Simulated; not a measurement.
# Calculated records

**Simulated STM of Ir(110)-(1x3)-Au surface alloy**

The cell holds 15 atoms: 14 Ir and 1 Au. Its edges and angles: a = 11.520 Å, b = 2.715 Å, c = 22.731 Å, α = 90.0°, β = 90.0°, γ = 90.0°. Vacuum lies along c.

```
method                                                              : plane-wave DFT, PBE, built-in PAW; Tersoff-Hamann images (and 1 further level or step)
program                                                             : unnamed code
settings of one run                                                 : cutoff 420 eV, 6×22×1 k-mesh, Fermi-Dirac occupations, smearing width 0.05 eV, surface Ir(110)-(1x3)-Au surface alloy, biases (-0.1, -0.5, -1, 0.1, 0.5, 1) V, heights (3, 5) Å, PAW set soft 2
cost                                                                : 4 runs, 15 min in all on 4 threads of Arm Neoverse V1, shared host (the runs of this entry)
notes                                                               : The program’s warnings: xc potential rough in thin density. Windows of 0.1 eV or less hold few states of the mesh, so their images are sensitive to sampling. The in-plane cell was held at the value typed in, not relaxed. Spin-orbit coupling is left out, which matters for the bands of elements this heavy.
work function                                                       : 5.02 eV
filled states, sample bias -0.1 V, setpoint the mean density at 3 Å : corrugation 0.60 Å, highest over Au
filled states, sample bias -0.1 V, setpoint the mean density at 5 Å : corrugation 0.35 Å, highest over Au
filled states, sample bias -0.5 V, setpoint the mean density at 3 Å : corrugation 0.50 Å, highest over Au
filled states, sample bias -0.5 V, setpoint the mean density at 5 Å : corrugation 0.28 Å, highest over Au
filled states, sample bias -1 V, setpoint the mean density at 3 Å   : corrugation 0.53 Å, highest over Au
filled states, sample bias -1 V, setpoint the mean density at 5 Å   : corrugation 0.26 Å, highest over Au
empty states, sample bias +0.1 V, setpoint the mean density at 3 Å  : corrugation 0.59 Å, highest over Ir
empty states, sample bias +0.1 V, setpoint the mean density at 5 Å  : corrugation 0.37 Å, highest 1.3 Å off the nearest upper atom (Ir)
empty states, sample bias +0.5 V, setpoint the mean density at 3 Å  : corrugation 0.55 Å, highest over Ir
empty states, sample bias +0.5 V, setpoint the mean density at 5 Å  : corrugation 0.26 Å, highest over Ir
empty states, sample bias +1 V, setpoint the mean density at 3 Å    : corrugation 0.49 Å, highest over Ir
empty states, sample bias +1 V, setpoint the mean density at 5 Å    : corrugation 0.19 Å, highest over Ir
```

The bright spots lie over Au in the filled states and over Ir or, by bias and height, over a site between the upper atoms in the empty states, with corrugations from 0.19 to 0.60 Å. Between 3 and 5 Å the density falls as exp(−2κz) with κ from 1.15 to 1.27 Å⁻¹, so the current drops by a factor of 10.0 to 13 per ångström.

[Logs are printed without paths, hosts, clocks, repeated set-up lines and the standing remarks that a program may print on its own settings, such as how far it seeks lower states.]

[Hosts, paths, dates, database ids (printed as entryN), source tags and the programs' standing remarks are cut or masked in the printed files.]
